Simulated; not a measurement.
# Structural relaxation of random alloy of the zinc-blende AlAs-InAs line, x = 0.25 (64 atoms), part 2 of 3

How does random alloy of the zinc-blende AlAs-InAs line, x = 0.25 (64 atoms) relax, and what do bonds, charges and levels look like afterwards?

Kohn-Sham DFT, PBE, PAW (set soft_2), plane waves.

The cell: 24 Al, 32 As and 8 In. The host structure and its lattice constant were typed by rule, without a check against the phase diagram.

So far. Step 3 (Cell and atoms relaxed): The relaxation changed the energy by -41.7 meV/atom, and atoms moved by 0.11 Å r.m.s., 0.20 Å at most.

## 4. Local order after relaxation

Bonds before and after, by the cutoffs listed below:

| pair | bonds before | bonds after | mean before (Å) | mean after (Å) | spread before (Å) | spread after (Å) |
| --- | --- | --- | --- | --- | --- | --- |
| As-Al | 96 | 96 | 2.531 | 2.492 | 0.027 | 0.014 |
| As-In | 32 | 32 | 2.532 | 2.640 | 0.026 | 0.011 |

Density 4.14 g/cm³, 24.85 Å³ an atom.

g(r), total and by pair (bins of 0.2 Å):

```
r (Å)  total  As-As  As-Al  As-In  Al-Al  Al-In  In-In
 2.40   3.43   0.00   9.15   0.00   0.00   0.00   0.00
 2.60   2.78   0.00   3.62  11.40   0.00   0.00   0.00
 2.80   0.00   0.00   0.00   0.00   0.00   0.00   0.00
 3.00   0.00   0.00   0.00   0.00   0.00   0.00   0.00
 3.20   0.00   0.00   0.00   0.00   0.00   0.00   0.00
 3.40   0.00   0.00   0.00   0.00   0.00   0.00   0.00
 3.60   0.00   0.00   0.00   0.00   0.00   0.00   0.00
 3.80   0.06   0.25   0.00   0.00   0.00   0.00   0.00
 4.00   2.71   5.88   0.00   0.00   7.20   2.38   0.00
 4.20   3.85   6.41   0.00   0.00   7.17  10.61  15.60
 4.40   0.36   1.43   0.00   0.00   0.00   0.00   0.00
 4.60   0.40   0.00   0.91   0.46   0.00   0.00   0.00
 4.80   3.29   0.00   6.86   5.78   0.00   0.00   0.00
 5.00   1.35   0.00   2.34   3.80   0.00   0.00   0.00
 5.20   0.02   0.00   0.06   0.00   0.00   0.00   0.00
 5.40   0.00   0.00   0.00   0.00   0.00   0.00   0.00
 5.60   0.16   0.47   0.00   0.00   0.14   0.00   1.23
 5.80   1.18   1.92   0.00   0.00   2.87   2.74   2.33
 6.00   0.40   1.04   0.00   0.00   0.62   0.38   1.11
 6.20   0.83   0.07   1.82   1.07   0.00   0.00   0.00
 6.40   1.73   0.00   3.48   3.47   0.00   0.00   0.00
 6.60   0.38   0.00   0.59   1.27   0.00   0.00   0.00
 6.80   0.01   0.05   0.00   0.00   0.00   0.00   0.00
 7.00   1.53   3.58   0.00   0.00   2.73   2.50   1.19
 7.20   2.80   4.63   0.00   0.00   6.19   7.35   4.94
 7.40   0.97   1.02   1.37   1.25   0.04   0.43   0.00
 7.60   1.78   0.00   3.56   3.56   0.00   0.00   0.00
 7.80   0.30   0.00   0.58   0.70   0.00   0.00   0.00
```

Bonds by pair of elements; cutoffs follow the first minimum of g(r), held within bounds set by covalent radii, and pairs that aren't listed don't count as bonded:

| pair A-B | cutoff (Å) | bonds | mean length (Å) | spread (Å) | shortest (Å) | B about A | A about B |
| --- | --- | --- | --- | --- | --- | --- | --- |
| As-Al | 2.93 | 96 | 2.49 | 0.014 | 2.45 | 3 | 4 |
| As-In | 3.08 | 32 | 2.64 | 0.011 | 2.62 | 1 | 4 |

How many atoms have how many bonded neighbours:

```
element  mean   4
     Al     4  24
     As     4  32
     In     4   8
```

Bond angles (no mean is given where the spread exceeds 20°):

```
   angle  count  mean (°)  spread (°)
As-Al-As    144       110         2.4
Al-As-Al    110       111           2
Al-As-In     68       108         2.3
As-In-As     48       110         2.1
In-As-In     14       106         1.6
```

Rings of the network by King's shortest-path rule, up to 12 atoms, one path for each pair of neighbours; H, halogens, alkali and alkaline-earth atoms are left out, and the last column divides by all other atoms, bonded or not:

```csv
ring size (atoms),rings,per network atom
6,128,2
```

Counting bonds as in the table, all Al atoms have 4, all As atoms have 4 and all In atoms have 4 bonded neighbours. The As-Al-As angle averages 110° with a spread of 2°. All rings counted have 6 atoms.

## 5. Single point at the relaxed geometry

The electronic structure is read at the final geometry, in a run of its own.

File input.yaml:

```yaml
crystal:
  lattice:
    - [11.67201, 6.0e-05, -0.0007]
    - [6.0e-05, 11.67425, 0.00103]
    - [-0.0007, 0.00103, 11.67238]
  atoms:
    - { symbol: Al, position: [0.00052, 0.00406, 0.99988] }
    - { symbol: As, position: [0.12669, 0.1254, 0.12329] }
    - { symbol: Al, position: [0.00258, 0.248, 0.24587] }
    - { symbol: As, position: [0.13285, 0.36686, 0.3669] }
    [... 54 atom lines left out ...]
    - { symbol: In, position: [0.50168, 0.75206, 0.75442] }
    - { symbol: As, position: [0.631, 0.88512, 0.88302] }
    - { symbol: Al, position: [0.7497, 0.49569, 0.75478] }
    - { symbol: As, position: [0.86741, 0.61689, 0.88564] }
    - { symbol: Al, position: [0.74555, 0.75469, 0.50034] }
    - { symbol: As, position: [0.86178, 0.87765, 0.62701] }
kpoints:
  mp_grid: { grid: [2, 2, 2] }
hamiltonian:
  xc: pbe
scf:
  occupations: { method: fermi_dirac, width: 0.1 }
output:
  forces: true
  stress: true
  populations: true
  dos:
    method: { smearing: { sigma: 0.08 } }
    de: 0.05
    projected: { site_lists: { Al: [Al], As: [As], In: [In] } }
  eigenvalues: true
  write_density: true
  write_potential: true
  volumetric_format: npy
```

The run is started by

```bash
$ dft run input.yaml --threads 6 --pin off --max-ram 102400MiB --backend cuda --events-out ev --progress --plain --runs-dir out
```

Numbers of over 12 decimals in the logs are rounded to 6 here.

The program printed:

```text
[...]
GPU FFT provider: cuFFT
GPU libraries: cuBLAS 13.8.2, cuFFT 12.4.0, cuSOLVER 12.3.4
Crystal: 64 atoms, lattice volume = 1590.501 Å³
Basis set: ecut = 420 eV, 31103 PW (Γ), exchange–correlation on 160×160×160 points (8 copies of the dense FFT grid, shifted against one another)
Bands: 394, of which v1, the nominal top of the filled ones, is band 328 counted from 1 (327 counted from 0)
Symmetry: 1 space group operations
[...]
k-points: 8
[...]
GPU buffer pool allocated for 512000 grid points (all kernels)
[...]
SCF iter   1: F=—  HF=-213105.752333 eV  |F-HF|=—  |Δ(HF+E_count)|=         —  Δρ=1.91e-3  dr2=1.28e-1  ethr=1.77e-3  ⟨swp⟩=6.5  Hψ=12261  notcnv=0  defer=1
[...]
SCF iter   8: F=-213105.708133 eV  HF=-213105.708133 eV  |F-HF|=4.91e-8  |Δ(HF+E_count)|=   4.93e-7  Δρ=1.61e-6  dr2=5.04e-8  ethr=1.52e-11  ⟨swp⟩=15.0  Hψ=29321  notcnv=0
SCF 1 converged in 8 iterations: F = -213105.708133 eV  dr2 = 5.04e-8
[...]
SCF converged after 8 iterations
Free energy (F): -213105.708133 eV
[...]
Internal energy: -213105.704391 eV  (E = F + TS)
E sigma→0 (E₀):  -213105.706262 eV
Entropy (-TS):   -0.003742 eV (-0.058 meV/atom)
Fermi energy:    7.007959 eV
[...]
--- Forces (eV/Å), atoms counted from 1 ---
  atom   1  Al    -0.00240653     0.00190397     0.00115288
  atom   2  As     0.00083309    -0.00070798     0.00180072
  atom   3  Al    -0.00226711    -0.00172357    -0.00199075
  atom   4  As     0.00078965     0.00097836     0.00169176
  atom   5  Al    -0.00105925    -0.00029031    -0.00212835
  atom   6  As     0.00251944     0.00000300     0.00101376
  atom   7  Al    -0.00101144    -0.00119098    -0.00081428
  atom   8  As     0.00188866    -0.00075892     0.00103649
  atom   9  In    -0.00232890     0.00131345    -0.00109594
  atom  10  As     0.00267292    -0.00019042    -0.00044370
  atom  11  Al    -0.00003462    -0.00126455     0.00170594
  atom  12  As     0.00129119     0.00410894    -0.00036860
  atom  13  Al     0.00077837     0.00146980    -0.00034482
  atom  14  As    -0.00027908    -0.00041181     0.00117322
[...]
atom  63  Al    -0.00508469     0.00220742    -0.00021350
  atom  64  As     0.00233640    -0.00078991    -0.00095821
  max |Σ_I F_I| component: 5.35e-6 eV/Å
--- Stress (GPa, compression-positive) ---
       -0.000832      -0.000141      -0.001846
       -0.000141       0.002114      -0.009007
       -0.001846      -0.009006       0.000030
  P = ⅓ Tr σ = 0.0004 GPa (0.004 kbar)
--- Band table (eV; the first three rows and the last of 8) ---
[...]
--- Löwdin populations: 64 sites ---
  site symbol       q [e]
     0     Al      2.6090
     1     As     15.3367
     2     Al      2.6098
[...]
63     As     15.2970
  spilling = 0.002338 (of n_electrons = 656.000000)
```

Elapsed: 12 s, on 1 × NVIDIA H100 80GB HBM3 with 6 threads of AMD EPYC 7R13 (Zen 3), shared host; peak memory 2.7 GiB.

That memory is the host's; the program planned up to 19.4 GiB on the GPU.

Numbers from this run:

| Property | Result |
| --- | --- |
| free energy | -213105.7081 eV |
| free energy per atom | -3329.7767 eV/atom |
| SCF cycles | 8 |
| pressure | 0.0004373 GPa |
| r.m.s. force component | 0.00187 eV/Å |
| longest force | 0.00576 eV/Å |
| Fermi energy | 7.008 eV |
| gap (highest filled to lowest empty level) | 1.094 eV |
| spilling of the projection | 0.002338 |

Löwdin charges by element (they lack the spilled electrons, 0.024 e an atom on average):

| element | coordination | atoms | mean charge (e) | spread | least | most |
| --- | --- | --- | --- | --- | --- | --- |
| Al | all | 24 | 0.390 | 0.0028 | 0.386 | 0.396 |
| As | all | 32 | -0.318 | 0.018 | -0.342 | -0.278 |
| In | all | 8 | 0.292 | 0.0029 | 0.287 | 0.296 |

Charge against the make-up of the first shell:

| Al neighbours of As | atoms | mean charge (e) |
| --- | --- | --- |
| 1 | 3 | -0.279 |
| 2 | 5 | -0.299 |
| 3 | 13 | -0.318 |
| 4 | 11 | -0.337 |

States in the cell by windows of 1 eV, zero at the Fermi level; the larger projections on atomic orbitals stand beside the total:

```csv
from (eV),to (eV),total,As p,Al p,Al s,In p,As s,In s
-14,-13,0.0,0.0,0.0,0.0,0.0,0.0,0.0
-13,-12,1.8,0.0,0.1,0.4,0.0,1.0,0.1
-12,-11,22.7,0.5,3.4,2.9,0.8,14.0,0.8
-11,-10,39.6,0.4,6.8,1.5,2.1,27.4,0.6
-10,-7,0.0,0.0,0.0,0.0,0.0,0.0,0.0
-7,-6,1.6,0.8,0.1,0.3,0.0,0.0,0.2
-6,-5,45.8,23.4,2.7,11.6,0.7,1.7,5.2
-5,-4,10.0,5.3,0.7,2.0,0.2,1.1,0.6
-4,-3,42.2,25.6,10.4,1.7,2.6,1.0,0.6
-3,-2,48.2,32.2,10.6,1.0,3.1,0.6,0.4
-2,-1,38.5,28.9,5.5,0.3,3.0,0.2,0.1
-1,0,5.7,4.8,0.3,0.0,0.4,0.0,0.0
0,1,1.5,0.1,0.5,0.2,0.1,0.3,0.1
1,2,28.4,5.1,8.5,3.7,2.0,3.6,2.8
2,3,43.1,9.6,11.2,7.5,3.7,3.9,1.9
```

Between -26 and -14 eV lie 80 more states.

The stored curve holds about 336 of the 656 electrons; the rest, give or take the few that broadening carries across the Fermi level, lie in deeper levels below its range.

The levels nearest the highest filled one (over half full), pooled over k-points and spins:

| level less the highest filled one (eV) | occupation |
| --- | --- |
| -0.119 | 2.00 |
| -0.0817 | 2.00 |
| -0.0781 | 2.00 |
| -0.0178 | 2.00 |
| -0.0083 | 2.00 |
| 0 | 2.00 |
| 1.09 | 0.019 |
| 1.45 | 0.001 |
| 1.50 | 0 |
| 1.52 | 0 |
| 1.57 | 0 |
| 1.61 | 0 |

Valence density in the ac plane at fractional y = 0.003, with atoms of Al and In within 0.2 Å of it. It is the smooth field of the valence electrons, not physical close to the nuclei.

Ten steps, logarithmic in the rise over the least value, from '0' (0 e/Å³) to '9' (10 e/Å³), each cell a mean:
```
112211000000112111121100000011211
122211100001112212222110000011222
111121111111111111112211111111111
001112221122111000111222212211110
000112211122110000001122112211000
000011110112100000001121001211000
000011211122110000001121111211000
000111221222211000011122222211000
111111111122221111111111111111111
322111000011222211221110001111223
763210000001122211221100000011357
985210000000112100121000000012479
975210000000112111121100000011368
543211000001112212221100000011235
222221111111111111111111111111112
011122221122111000111111111111100
000112221122110000001122112211000
000012210111100000001121011211000
000011211112100000001121111211000
000112221222110000011122122211100
111111111111111111111111111221111
112211100011111111221111001112221
122211000000112111221100000111221
012110000000112101121100000011211
```
Columns run along a (11.7 Å), rows up along c (11.7 Å). Atoms in or near the plane, at fractional coordinates: Al at (0.00, 0.00), Al at (0.25, 0.25), In at (0.00, 0.50), Al at (0.25, 0.75), Al at (0.50, 0.00), Al at (0.75, 0.25), Al at (0.50, 0.50), Al at (0.75, 0.75).

Electrostatic potential energy in the ac plane at fractional y = 0.003, with atoms of Al and In within 0.2 Å of it. With pseudopotentials it is smooth inside the atoms' cores, unlike the true potential.

Values in eV, 13 rows by 16 columns, each cell a mean:
```
 -7   2   9  10  11  10   6  -6  -6   2   9  10  11  10   5  -6
  7   8   8   7   7   8   8   8   7   8   8   7   7   8   8   7
 11  10   6  -6  -7   1   9  10  11  10   5  -6  -7   2   9  10
 11  10   5  -7  -6   0   9  11  11  10   4  -7  -7   1   9  11
  9   9   9   6   5   7   8   9   9   9   8   5   4   8   9   9
 -7   3   9  10  10   9   6  -2  -4   4   9  10  10   9   5  -6
-12  -3   9  11  11  10   4  -7  -5  -2   9  11  11  10   1 -12
 -3   5   9  10  10   9   7   1  -1   6   9  10  10  10   7  -2
 10   9   8   3   1   6   9  10  10   9   7   1   1   7   9  10
 11  10   5  -8  -5  -2   9  11  11  10   2  -7  -6   0  10  11
 10  10   7  -4  -5   3   9  10  10  10   6  -4  -5   5   9  10
  4   8   9   9   9   9   8   5   4   7   9   9   9   8   8   5
 -6   0   9  11  11  10   4  -7  -6   0   9  11  11  10   4  -7
```
Columns run along a (11.7 Å; values clipped at the 3rd and 97th percentile), rows up along c (11.7 Å). Atoms in or near the plane, at fractional coordinates: Al at (0.00, 0.00), Al at (0.25, 0.25), In at (0.00, 0.50), Al at (0.25, 0.75), Al at (0.50, 0.00), Al at (0.75, 0.25), Al at (0.50, 0.50), Al at (0.75, 0.75).

Mean Löwdin charges: Al +0.39, As -0.32, In +0.29 e. Charges this small depend on the projection, at times even in sign. The charge on As changes by -0.019 e for each Al neighbour that takes the place of another kind, on average. The largest share in the top eV of filled states is As p (80 % of the projected weight), and in the lowest eV of empty states Al p (36 % of the projected weight).

The surroundings of In9, one of the 8 In atoms, nearest first, numbered as they follow in the input and with coordinates relative to it.

| atom | x | y | z | distance (Å) | bonds | Löwdin charge (e) |
| --- | --- | --- | --- | --- | --- | --- |
| In9 | 0.00 | 0.00 | 0.00 | 0.00 | 4 | 0.29 |
| As20 | 1.56 | -1.42 | -1.56 | 2.62 | 4 | -0.28 |
| As38 | -1.52 | 1.48 | -1.57 | 2.64 | 4 | -0.32 |
| As64 | -1.59 | -1.51 | 1.48 | 2.64 | 4 | -0.30 |
| As10 | 1.55 | 1.48 | 1.55 | 2.64 | 4 | -0.32 |
| Al47 | -2.91 | 2.79 | 0.02 | 4.04 | 4 | 0.39 |
| Al15 | 2.97 | 2.82 | 0.00 | 4.09 | 4 | 0.40 |
| Al3 | 0.06 | 2.82 | -2.97 | 4.09 | 4 | 0.39 |
| Al11 | 0.02 | 2.84 | 2.96 | 4.10 | 4 | 0.39 |
| Al45 | -2.92 | -0.02 | 2.94 | 4.14 | 4 | 0.39 |
| Al63 | -2.95 | -2.94 | 0.00 | 4.16 | 4 | 0.39 |
| Al37 | -2.94 | -0.04 | -2.95 | 4.17 | 4 | 0.39 |
| Al13 | 2.97 | 0.00 | 2.97 | 4.20 | 4 | 0.39 |
| Al5 | 2.99 | -0.02 | -2.98 | 4.22 | 4 | 0.39 |
| In19 | 0.02 | -2.97 | -3.00 | 4.23 | 4 | 0.29 |
| In31 | 3.00 | -2.97 | -0.03 | 4.23 | 4 | 0.29 |
| In27 | 0.00 | -2.99 | 2.99 | 4.23 | 4 | 0.30 |

The column of bonds counts only the pairs As-Al within 2.93 Å, As-In within 3.08 Å; other neighbours, such as metal atoms beside each other in a compound, aren't counted, and periodic images can show an atom twice.

## 6. K-mesh 3×3×3

Large cells are often run on few k-points; this run checks whether the reference had enough.

input.yaml, as its differences from that of step 5:

```diff
@@ -8,3 +8,3 @@
 kpoints:
-  mp_grid: { grid: [2, 2, 2] }
+  mp_grid: { grid: [3, 3, 3] }
 hamiltonian:
@@ -22,4 +22 @@
   eigenvalues: true
-  write_density: true
-  write_potential: true
-  volumetric_format: npy
```

The program printed:

```text
[...]
GPU FFT provider: cuFFT
GPU libraries: cuBLAS 13.8.2, cuFFT 12.4.0, cuSOLVER 12.3.4
Crystal: 64 atoms, lattice volume = 1590.501 Å³
Basis set: ecut = 420 eV, 31103 PW (Γ), exchange–correlation on 160×160×160 points (8 copies of the dense FFT grid, shifted against one another)
Bands: 394, of which v1, the nominal top of the filled ones, is band 328 counted from 1 (327 counted from 0)
Symmetry: 1 space group operations
[...]
k-points: 14 of 27 (time reversal used)
[...]
GPU buffer pool allocated for 512000 grid points (all kernels)
[...]
SCF iter   1: F=—  HF=-213105.834491 eV  |F-HF|=—  |Δ(HF+E_count)|=         —  Δρ=1.98e-3  dr2=1.36e-1  ethr=1.77e-3  ⟨swp⟩=6.6  Hψ=21347  notcnv=0  defer=1
[...]
SCF iter   7: F=—  HF=-213105.788529 eV  |F-HF|=—  |Δ(HF+E_count)|=   1.12e-5  Δρ=4.73e-6  dr2=4.80e-7  ethr=1.16e-9  ⟨swp⟩=2.0  Hψ=9585  notcnv=0  defer=8
SCF iter   8: F=-213105.788530 eV  HF=-213105.788530 eV  |F-HF|=5.23e-8  |Δ(HF+E_count)|=   5.40e-7  Δρ=1.67e-6  dr2=5.31e-8  ethr=1.52e-11  ⟨swp⟩=10.6  Hψ=27738  notcnv=0
SCF 1 converged in 8 iterations: F = -213105.788530 eV  dr2 = 5.31e-8
[...]
SCF converged after 8 iterations
Free energy (F): -213105.788530 eV
[...]
Internal energy: -213105.786718 eV  (E = F + TS)
E sigma→0 (E₀):  -213105.787624 eV
Entropy (-TS):   -0.001812 eV (-0.028 meV/atom)
Fermi energy:    7.048112 eV
[...]
Σ components = -213105.788530   (vs F -213105.788530, Δ=0.00e0)
--- Forces (eV/Å), atoms counted from 1 ---
  atom   1  Al    -0.00255501     0.00204717     0.00121710
  atom   2  As     0.00150678    -0.00077376     0.00107468
  atom   3  Al    -0.00237368    -0.00198049    -0.00176292
  atom   4  As     0.00061005     0.00111836     0.00156750
[...]
atom  64  As     0.00402483    -0.00036361    -0.00017135
  max |Σ_I F_I| component: 6.42e-6 eV/Å
--- Stress (GPa, compression-positive) ---
        0.013526      -0.000156      -0.001646
       -0.000156       0.016178      -0.008887
       -0.001646      -0.008887       0.014003
  P = ⅓ Tr σ = 0.0146 GPa (0.146 kbar)
--- Band table (eV; the first three rows and the last of 14) ---
[...]
--- Löwdin populations: 64 sites ---
  site symbol       q [e]
     0     Al      2.6100
     1     As     15.3357
     2     Al      2.6109
[...]
63     As     15.2959
  spilling = 0.002338 (of n_electrons = 656.000000)
```

The job ended after 24 s (1 × NVIDIA H100 80GB HBM3 with 6 threads; peak memory 2.7 GiB).

That memory is the host's; the program planned up to 30.5 GiB on the GPU.

Geometry and reference: those of the single point at the relaxed geometry.

Forces differ from those of the single point at the relaxed geometry by 0.52 meV/Å r.m.s.; the energy by -1.3 meV/atom. It took 24 s and 8 cycles; the reference's time can't be set against it, since the two runs asked for unlike analyses.

[end of part 2 of 3]

[Logs are printed without paths, hosts, clocks, repeated set-up lines and the standing remarks that a program may print on its own settings, such as how far it seeks lower states.]

[Hosts, paths, dates, database ids (printed as entryN), source tags and the programs' standing remarks are cut or masked in the printed files.]
